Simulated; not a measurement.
# What other settings do to the phonons of Mg2SO (built on the sites of a database entry of MgO)

Which inputs matter for the phonons of Mg2SO (built on the sites of a database entry of MgO), and which break the run?

Program: an electronic-structure code. Level of theory: DFT PBE, scalar-relativistic, plane waves, norm-conserving pseudopotentials. Results are calculated unless marked as measured.

The structure was built from a prototype and need not be the compound's stable phase.

### 1. Starting point

Symmetry: P3m1, No. 156, trigonal system. The conventional cell has a = 3.655 Å, b = 3.655 Å, c = 5.976 Å, α = 90.00°, β = 90.00°, γ = 120.00°. Nearest to Mg lie 3 O at 2.17 Å and 1 S at 2.46 Å. Mg has 1 O at 1.97 Å and 3 S at 2.35 Å nearest. Nearest to S lie 4 Mg at 2.35 to 2.46 Å. Nearest to O lie 4 Mg at 1.97 to 2.17 Å. Farther neighbours and most contacts between anions are not listed.

### 2. Linear response at the zone centre

The cell comes from relaxations at this level that are not shown. The zone centre is the only wavevector solved here; it holds the modes that light can see, as far as symmetry allows. The response to a homogeneous field gives the Born charges and the dielectric tensor, and its change with displacement the Raman tensors.

input.yaml

```yaml
crystal:
  lattice:
    - [3.6546434299, 0.0, 0.0]
    - [-1.827321715, 3.1650140521, 0.0]
    - [0.0, 0.0, 5.9760861846]
  atoms:
    - { symbol: Mg, position: [0.3333333333, 0.6666666667, -0.0261738576] }
    - { symbol: Mg, position: [0.6666666667, 0.3333333333, 0.5595140099] }
    - { symbol: S, position: [0.3333333333, 0.6666666667, 0.386082228] }
    - { symbol: O, position: [0.6666666667, 0.3333333333, 0.8897776196] }
kpoints:
  mp_grid: { grid: [9, 9, 4] }
hamiltonian:
  xc: pbe
  pseudopotentials: { kind: nc }
scf:
  occupations: { method: fixed }
output:
  eigenvalues: true
phonons:
  method: dfpt
  dielectric: true
  rigid_motions: translations
  raman: true
```

Started as:

```
$ dft run input.yaml --threads 4 --pin off --max-ram 7168MiB --backend cpu --events-out ev --progress --plain --runs-dir out
```

Numbers of over 12 decimals in the logs are rounded to 6 here.

The log of the run:

```text
Engine: dft, aarch64-unknown-linux-gnu
Pseudopotentials: kind: nc
Pseudopotential: Mg, nc, valence charge 10, recommended cutoff 1142.878222 eV (normal), Mg.nc.paw
Pseudopotential: S, nc, valence charge 6, recommended cutoff 770 eV (normal), S.nc.paw (PseudoDojo's, or run here from an input of PseudoDojo's: the run reads no file of this project's for it)
Pseudopotential: O, nc, valence charge 6, recommended cutoff 1240 eV (normal), O.nc.paw
Functional definition: PBE
  parameter kappa = 0.804
  parameter beta = 0.066725
  exchange = pbe_x(kappa = kappa, mu = beta*pi^2/3)
  correlation = pbe_c(beta = beta)
Crystal: 4 atoms, lattice volume = 69.125 Å³
Basis set: ecut = 1240 eV, 6827 PW (Γ), exchange–correlation on 90×90×144 points (8 copies of the dense FFT grid, shifted against one another)
Bands: 20, of which v1, the nominal top of the filled ones, is band 16 counted from 1 (15 counted from 0)
Symmetry: 6 space group operations
k-points: 95 of 324 (irreducible under 2 space group operations, time reversal used)
Non-local potential: Mg, projectors of the file, l = 0: 2, l = 1: 2
Non-local potential: S, projectors of the file, l = 0: 2, l = 1: 2, l = 2: 2
Non-local potential: O, projectors of the file, l = 0: 2, l = 1: 2, l = 2: 1
Initial density: superposition of atomic densities (chi_scale 0.1, normalization cell, long waves kept (reshape's long-wave potential 0.13 eV rms))
Initial wavefunctions: pseudopotential atomic-orbital guess
Functional: x = pbe(κ = 0.804, μ = 0.219515), c = pbe(β = 0.066725)
SCF iter   1: F=—  HF=-4002.201739 eV  |F-HF|=—  |Δ(HF+E_count)|=         —  Δρ=7.33e-2  dr2=3.39e0  ethr=3.10e-3  ⟨swp⟩=5.0  Hψ=8579  notcnv=0  defer=29
preconditioner: auto → Resta (q_TF=auto, 2.400 Å⁻¹)  ε∞=3.6  [insulator: Δε(μ)=2.436 eV  Ē_g=11.002 eV  n_scr=22 (ndim 8)  ℏωp=17.9 eV  f_vac=0.000  ε∞_Penn≈3.6]
SCF iter   2: F=—  HF=-4001.297089 eV  |F-HF|=—  |Δ(HF+E_count)|=   9.05e-1  Δρ=3.12e-2  dr2=8.75e-1  ethr=3.10e-3  ⟨swp⟩=4.0  Hψ=4618  notcnv=0  defer=180
SCF iter   3: F=—  HF=-4001.084016 eV  |F-HF|=—  |Δ(HF+E_count)|=   2.13e-1  Δρ=1.94e-2  dr2=2.67e-1  ethr=2.74e-3  ⟨swp⟩=2.0  Hψ=3512  notcnv=0  defer=184
SCF iter   4: F=—  HF=-4001.034416 eV  |F-HF|=—  |Δ(HF+E_count)|=   4.96e-2  Δρ=5.60e-3  dr2=2.37e-2  ethr=8.36e-4  ⟨swp⟩=3.0  Hψ=2860  notcnv=0  defer=190
SCF iter   5: F=—  HF=-4001.035678 eV  |F-HF|=—  |Δ(HF+E_count)|=   1.26e-3  Δρ=9.24e-4  dr2=8.31e-4  ethr=7.41e-5  ⟨swp⟩=2.7  Hψ=3519  notcnv=0  defer=190
SCF iter   6: F=—  HF=-4001.036367 eV  |F-HF|=—  |Δ(HF+E_count)|=   6.89e-4  Δρ=2.67e-4  dr2=3.39e-5  ethr=2.60e-6  ⟨swp⟩=3.7  Hψ=3498  notcnv=0  defer=190
SCF iter   7: F=—  HF=-4001.036408 eV  |F-HF|=—  |Δ(HF+E_count)|=   4.08e-5  Δρ=6.26e-5  dr2=2.44e-6  ethr=1.06e-7  ⟨swp⟩=2.3  Hψ=2990  notcnv=0  defer=190
SCF iter   8: F=—  HF=-4001.036386 eV  |F-HF|=—  |Δ(HF+E_count)|=   2.22e-5  Δρ=1.32e-5  dr2=1.27e-7  ethr=7.63e-9  ⟨swp⟩=2.1  Hψ=2661  notcnv=0  defer=178
SCF iter   9: F=—  HF=-4001.036386 eV  |F-HF|=—  |Δ(HF+E_count)|=   1.83e-7  Δρ=3.41e-6  dr2=6.94e-9  ethr=3.97e-10  ⟨swp⟩=2.0  Hψ=2937  notcnv=0  defer=179
SCF iter  10: F=—  HF=-4001.036386 eV  |F-HF|=—  |Δ(HF+E_count)|=   6.00e-9  Δρ=5.49e-7  dr2=2.81e-10  ethr=2.17e-11  ⟨swp⟩=2.0  Hψ=2608  notcnv=0  defer=179
SCF iter  11: F=-4001.036386 eV  HF=-4001.036386 eV  |F-HF|=1.82e-11  |Δ(HF+E_count)|=  3.03e-10  Δρ=1.85e-7  dr2=2.42e-11  ethr=1.00e-12  ⟨swp⟩=12.4  Hψ=14085  notcnv=0
SCF 1 converged in 11 iterations: F = -4001.036386 eV  dr2 = 2.42e-11
NSCF: frozen V_eff on 4 k-points
DFPT response loops at Γ: preconditioner auto → Resta (q_TF=auto, 2.400 Å⁻¹)  ε∞=6.3 (no band partly filled); β = 1.00, the filter's whole step (`scf.mixing.beta` (0.50) is not read by the response loops at its default; to damp them type it under 1.00, their step now; it binds the ground state too); Broyden in place of MSR1
── the response to a field inside a basis, on 12×12×6 k-points: an SCF that follows is theirs, and a resumed run solves both again ──
Bands: 17, of which v1, the nominal top of the filled ones, is band 16 counted from 1 (15 counted from 0)
k-points: 234
Initial density: handed on by an earlier stage of this run
Initial wavefunctions: pseudopotential atomic-orbital guess (no wavefunctions were taken with the density)
Eigensolver: Dense (234 Hₖ)
SCF iter   1: F=—  HF=-4001.028031 eV  |F-HF|=—  |Δ(HF+E_count)|=         —  Δρ=1.31e-4  dr2=9.10e-7  ethr=1.00e-1
preconditioner: auto → Resta (q_TF=auto, 2.400 Å⁻¹)  ε∞=4.8  [insulator: Δε(μ)=1.626 eV  Ē_g=9.224 eV  n_scr=22 (ndim 8)  ℏωp=17.9 eV  f_vac=0.034  ε∞_Penn≈4.8]
SCF iter   2: F=—  HF=-4001.028033 eV  |F-HF|=—  |Δ(HF+E_count)|=   2.47e-6  Δρ=6.71e-5  dr2=2.50e-7  ethr=2.84e-9
SCF iter   3: F=—  HF=-4001.028034 eV  |F-HF|=—  |Δ(HF+E_count)|=   9.96e-7  Δρ=1.27e-5  dr2=6.46e-8  ethr=7.81e-10
SCF iter   4: F=—  HF=-4001.028034 eV  |F-HF|=—  |Δ(HF+E_count)|=   2.81e-9  Δρ=2.01e-6  dr2=2.06e-9  ethr=2.02e-10
SCF iter   5: F=—  HF=-4001.028034 eV  |F-HF|=—  |Δ(HF+E_count)|=   2.70e-9  Δρ=5.17e-7  dr2=2.23e-10  ethr=6.43e-12
SCF iter   6: F=-4001.028034 eV  HF=-4001.028034 eV  |F-HF|=8.19e-12  |Δ(HF+E_count)|=  3.30e-10  Δρ=9.44e-8  dr2=1.00e-11  ethr=1.00e-12
SCF 1 converged in 6 iterations: F = -4001.028034 eV  dr2 = 1.00e-11
DFPT response loops at Γ: preconditioner auto → Resta (q_TF=auto, 2.400 Å⁻¹)  ε∞=6.1 (no band partly filled); β = 1.00, the filter's whole step (`scf.mixing.beta` (0.50) is not read by the response loops at its default; to damp them type it under 1.00, their step now; it binds the ground state too); Broyden in place of MSR1
DFPT response loops at Γ: mixed as the last ones told, above
WARN: field response: ε∞ stands inside a basis, on 12×12×6 points; the force constants stand on the 9×9×4 k-mesh, whose period is 12.33 times the interband length at k = (0.0000, 0.0000, 0.0000), direct gap 1.535 eV, under 14: take them and everything formed from them as unconverged, and compare with a denser kpoints.mp_grid
SCF converged after 11 iterations
Free energy (F): -4001.036386 eV
Harris-Foulkes:  -4001.036386 eV  (|F-HF|=1.82e-11)
Internal energy: -4001.036386 eV  (E = F + TS)
E sigma→0 (E₀):  -4001.036386 eV
Fermi energy:    4.667636 eV
--- Per-component energies (eV) ---
  E_band       = -720.882897
  E_kinetic    = 2273.221909
  E_local      = -4039.149290  (includes V_loc(G=0)·N_el)
  E_nonlocal   = -1066.415762
  E_hartree    = 1444.303457
  E_xc         = -648.013922
  E_vxc        = -777.146702  (∫ρ·V_xc dr)
  E_ewald      = -1964.982778
  E_smearing   = -0.000000  (= −TS)
  E_closure    = -0.000000  (closes the sum)
  Σ components = -4001.036386   (vs F -4001.036386, Δ=0.00e0)
--- Band table (eV; the first three rows and the last of 95) ---
  k-point 0: bands = [... 12 lower, 2.6680, 3.4938, 4.6676, 4.6676, 6.2028, 10.6416, 12.9249, 13.3606]
  k-point 1: bands = [... 12 lower, 2.6720, 2.7994, 4.6613, 4.6613, 7.0624, 10.5786, 11.7694, 13.3544]
  k-point 2: bands = [... 12 lower, 2.6759, 2.6759, 4.6550, 4.6550, 8.1186, 9.9589, 11.1876, 13.3745]
  k-point 94: bands = [... 12 lower, 2.0833, 2.7260, 3.1421, 3.3982, 9.1443, 10.3664, 11.6122, 12.2800]
--- Phonons (Γ-DFPT): 8 representative perturbations + reference, on 95 of 324 k-points (Σ response iterations 31) ---
  k mesh reduced under 2 symmetry operations, with k and −k counted as one. Each operation leaves every solved perturbation unchanged. A smaller set is not considered because the run solves the response to a homogeneous field
  ASR residual: 1.234e-2 → 0.000e0 eV/Å²; symmetrization residual: 2.637e-5 eV/Å²
  ASR residual per site (eV/Å²): 4.61e-3 1.23e-2 5.12e-5 1.70e-4
  Γ frequencies (cm⁻¹): 0.00 0.00 0.00 124.90 124.90 281.60 281.60 313.18 382.91 390.07 390.07 515.22
  ε∞ (high-frequency dielectric tensor):
        3.809972     0.000000     0.000000
        0.000000     3.809972     0.000000
        0.000000     0.000000     3.894719
  ε⁰ (static dielectric tensor: ions relaxed, cell fixed):
        8.364235    -0.000000     0.000000
       -0.000000     8.364235     0.000000
        0.000000     0.000000     7.666811
  ε⁰ − ε∞ (ionic part):
        4.554264    -0.000000     0.000000
       -0.000000     4.554264     0.000000
        0.000000     0.000000     3.772091
  softest optical mode at Γ: 124.90 cm⁻¹; the repairs (sum rule, projections) moved no ω² at Γ by more than (11.97 cm⁻¹)²
  Born effective charges Z* (e; rows j = field, columns β = displacement):
    site 0:
         1.84103    0.00000    0.00000
         0.00000    1.84103    0.00000
         0.00000    0.00000    2.58682
    site 1:
         1.80715    0.00000    0.00000
         0.00000    1.80715    0.00000
         0.00000    0.00000    1.44545
    site 2:
        -1.69108   -0.00000   -0.00000
        -0.00000   -1.69108   -0.00000
        -0.00000   -0.00000   -1.80946
    site 3:
        -1.95710   -0.00000   -0.00000
        -0.00000   -1.95710   -0.00000
        -0.00000   -0.00000   -2.22281
  Z* charge neutrality: 1.321e-3 e pre-enforcement
  solved inside a basis spanned on kpoints, on 12×12×6 k-points transformed towards the longest dipole: ε∞ is read to err by 9.5e-3, Z* by 1.1e-2 e (field_mesh: kpoints solves on kpoints); Z* is corrected for what the basis lacks
  Raman tensors (in the event stream and the table raman_tensors.tsv): an entry may err by 4.2e-2 Å², one of the second-order susceptibility by 2.0e-2 pm/V (basis, points and sum rule); their sum over the sites missed zero by 2.011e-4 Å² ahead of its enforcement
  optical modes at Γ without the LO–TO term, one row a degenerate level:
      ω (cm⁻¹)  modes    IR ((D/Å)²/amu)  static Raman (Å⁴/amu)  depolarisation
        124.90      2             0.3130                 0.8014           0.750
        281.60      2            15.6513                 8.3232           0.750
        313.18      1             8.5196                 9.8110           0.600
        382.91      1             0.1213                67.4900           0.006
        390.07      2            11.8324                10.1382           0.750
        515.22      1             9.1751                 7.8530           0.738
  optical modes at Γ + LO–TO along q̂ = [1.0000, 0.0000, 0.0000]:
      ω (cm⁻¹)  modes    IR ((D/Å)²/amu)  static Raman (Å⁴/amu)  depolarisation
        124.90      1             0.1565                 0.4007           0.750
        127.03      1             0.0281                 0.2598           0.750
        281.60      1             7.8257                 4.1616           0.750
        313.18      1             8.5196                 9.8110           0.600
        330.73      1             1.2815                 6.4303           0.750
        382.91      1             0.1213                67.4900           0.006
        390.07      1             5.9162                 5.0691           0.750
        483.83      1            12.5888                 2.0698           0.750
        515.22      1             9.1751                 7.8530           0.738
  optical modes at Γ + LO–TO along q̂ = [0.0000, 1.0000, 0.0000]:
      ω (cm⁻¹)  modes    IR ((D/Å)²/amu)  static Raman (Å⁴/amu)  depolarisation
        124.90      1             0.1565                 0.4007           0.750
        127.03      1             0.0281                 0.2598           0.750
        281.60      1             7.8257                 4.1616           0.750
        313.18      1             8.5196                 9.8110           0.600
        330.73      1             1.2815                 6.4303           0.750
        382.91      1             0.1213                67.4900           0.006
        390.07      1             5.9162                 5.0691           0.750
        483.83      1            12.5888                 2.0698           0.750
        515.22      1             9.1751                 7.8530           0.738
  optical modes at Γ + LO–TO along q̂ = [0.0000, 0.0000, 1.0000]:
      ω (cm⁻¹)  modes    IR ((D/Å)²/amu)  static Raman (Å⁴/amu)  depolarisation
        124.90      2             0.3130                 0.8014           0.750
        281.60      2            15.6513                 8.3232           0.750
        371.69      1             2.1064                 9.6707           0.042
        386.83      1             0.9260                60.1229           0.014
        390.07      2            11.8324                10.1382           0.750
        602.92      1            14.7836                 9.8528           0.594
```

It took 38 min on 4 threads of Arm Neoverse N1, shared host; peak memory 3.7 GiB.

Numbers from this step:

```yaml
gap_on_the_k_mesh: 1.535 eV
volume_per_atom: 17.28 Å³
sum_rule_residual_before_enforcement: 0.01234 eV/Å²
miss_of_the_charge_sum_rule: 0.001321 e
estimated_error_of_the_dielectric_tensor: 0.009481
estimated_error_of_the_born_charges: 0.01126 e
point_group: 3m
highest_optical_mode_at_the_zone_centre_no_lo_to_term: 515.2 cm⁻¹
lowest_optical_zone_centre_mode: 124.9 cm⁻¹
mean_high_frequency_dielectric_constant: 3.838
largest_born_charge_third_of_the_trace: 2.090 e
mean_static_dielectric_constant: 8.132
top_of_the_zone_centre_spectrum_with_the_field: 602.9 cm⁻¹
```

Without the LO-TO term. Patterns of degenerate modes are one choice out of their space. Modes at Γ, with each element's share of the kinetic energy:

```
mode  frequency (cm⁻¹)  symmetry  Mg %  S %  O %
   1               0.0  acoustic    50   33   17
   2               0.0  acoustic    50   33   17
   3               0.0  acoustic    50   33   17
   4             124.9         E    59   27   14
   5             124.9         E    59   27   14
   6             281.6         E    30    1   69
   7             281.6         E    30    1   69
   8             313.2        A1    65   35    0
   9             382.9        A1    47   32   21
  10             390.1         E    60   39    1
  11             390.1         E    60   39    1
  12             515.2        A1    38    0   62
```

Displacements in mode 4 (124.9 cm⁻¹), the largest set to 1:
```
Mg1  0.01  1.00  0.00
Mg2 -0.01 -0.57  0.00
S3  -0.01 -0.67  0.00
O4   0.01  0.69  0.00
```

Displacements in mode 6 (281.6 cm⁻¹), the largest set to 1:
```
Mg1 -0.04 -0.53  0.00
Mg2  0.00 -0.01  0.00
S3  -0.01 -0.09  0.00
O4   0.07  1.00  0.00
```

Before it was imposed, the acoustic sum rule was missed by 0.012 eV/Å² and the charge sum rule by 0.0013 e. Small misses are needed for a sound result but don't prove that mesh and cutoff are converged. The lowest optical mode is real, 125 cm⁻¹.

The log warns of the k mesh: “the force constants stand on the 9×9×4 k-mesh, whose period is 12.33 times the interband length at k = (0.0000, 0.0000, 0.0000), direct gap 1.535 eV, under 14: take them and everything formed from them as unconverged”.

### 3. Test: a path without a q mesh

The change under test: a path without a q mesh. Against the base run the input also has no field response, no Raman tensors and a cap on SCF iterations.

input.yaml: that of step 2 with these lines changed.

```diff
@@ -17,2 +17,3 @@
   occupations: { method: fixed }
+  max_iter: 50
 output:
@@ -21,4 +22,2 @@
   method: dfpt
-  dielectric: true
-  rigid_motions: translations
-  raman: true
+  qpath: { path: [[0, 0, 0], [0.5, 0, 0]], npoints: 10 }
```

The log of the run:

```text
Error: invalid value for `phonons.qpath`: set with method: dfpt but no qmesh — the dispersion is interpolated from the force constants that qmesh's solves give; without qmesh the run has at most the zone centre's force constants, and it interpolates nothing from them; set qmesh ([4, 4, 4], say), the mesh of wave vectors that is solved, alongside qpath
```

It took 0.02 s on 4 threads; peak memory 0.07 GiB.

The input was rejected at the start.

The program's message: “Error: invalid value for `phonons.qpath`: set with method: dfpt but no qmesh — the dispersion is interpolated from the force constants that qmesh's solves give; without qmesh the run has at most the z …”

The fault put into the input: a path without a q mesh.

### 4. What came out

| Item | Value |
| --- | --- |
| highest optical mode at the zone centre (no LO-TO term), base | 515 cm⁻¹ |
| lowest optical zone-centre mode, base | 125 cm⁻¹ |

**Reading.** With a path without a q mesh the run was refused at the start: a path without a q mesh. With the field response the log warns that the k mesh is coarse for the force constants too, so the frequencies may not be converged. The starting cell was built on a prototype and not taken from a measurement, so the phase need not exist. These are harmonic frequencies at zero temperature: anharmonic shifts, linewidths and thermal expansion are left out.

[Logs are printed without paths, hosts, clocks, repeated set-up lines and the standing remarks that a program may print on its own settings, such as how far it seeks lower states.]

[Hosts, paths, dates, database ids (printed as entryN), source tags and the programs' standing remarks are cut or masked in the printed files.]
